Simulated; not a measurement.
Records of electronic-structure calculations.

## CaH2S2 (built on the sites of a database entry of CaH2O2): phonons and vibrational spectra

It takes space group P-3m1 (No. 164, trigonal). Conventional cell: a = 4.324 Å, b = 4.324 Å, c = 5.785 Å, α = 90.00°, β = 90.00°, γ = 120.00°. Nearest to Ca lie 6 S at 2.82 Å. H has 1 S at 1.36 Å nearest. S has 1 H at 1.36 Å and 3 Ca at 2.82 Å nearest. Farther neighbours and most contacts between anions are not listed.

```yaml
method: DFT PBEsol, scalar-relativistic, plane waves, PAW
program: unnamed code
settings_of_one_run: cutoff 420 eV, 6×6×4 k-mesh, 3×3×2 q-mesh, fixed occupations
cost: 5 runs, 1.7 min in all on 8 threads of Intel Xeon Platinum 8375C at 2.90GHz (Ice Lake), shared host (the runs of this entry)
notes: The structure was built from a prototype and need not be the compound’s stable phase. The program’s warnings: phonon interpolation lacks quadrupole term. The program warns that the interpolation holds no quadrupole term, so branches close to Γ can be off in this crystal. The starting cell was built on a prototype and not taken from a measurement, so the phase need not exist. With the macroscopic field of the longitudinal modes the top of the zone-centre spectrum lies at 2568 cm⁻¹, against 2563 cm⁻¹ without it. These are harmonic frequencies at zero temperature: anharmonic shifts, linewidths and thermal expansion are left out.
space_group_after_relaxation_within_0p01_a: P-3m1
volume_per_atom: 18.7 Å³
gap_on_the_k_mesh: 3.22 eV
highest_optical_mode_at_the_zone_centre_no_lo_to_term: 2563 cm⁻¹
top_of_the_zone_centre_spectrum_with_the_field: 2568 cm⁻¹
lowest_optical_zone_centre_mode: 154 cm⁻¹
mean_high_frequency_dielectric_constant: 3.69
mean_static_dielectric_constant: 5.86
largest_born_charge_third_of_the_trace: 2.22 e
lowest_mode_on_the_q_mesh_acoustic_modes_at_gamma_apart: 26.1 cm⁻¹
highest_frequency_on_the_path_or_at_a_solved_wavevector: 2568 cm⁻¹
zero_point_energy_per_atom: 99.6 meV
heat_capacity_at_300_k: 19.2 J/(mol atoms K)
vibrational_entropy_at_300_k: 25.6 J/(mol atoms K)
debye_temperature_second_moment: 1792 K
imaginary_modes_on_the_3x3x2_q_mesh: none
```

The structure is a minimum as far as tested: no mode is imaginary at the 6 irreducible wavevectors of the 3×3×2 mesh, and the softest away from the acoustic zeros lies at 26 cm⁻¹. Without the field, the optical modes at Γ span 154 to 2563 cm⁻¹.

[Logs are printed without paths, hosts, clocks, repeated set-up lines and the standing remarks that a program may print on its own settings, such as how far it seeks lower states.]

[Hosts, paths, dates, database ids (printed as entryN), source tags and the programs' standing remarks are cut or masked in the printed files.]
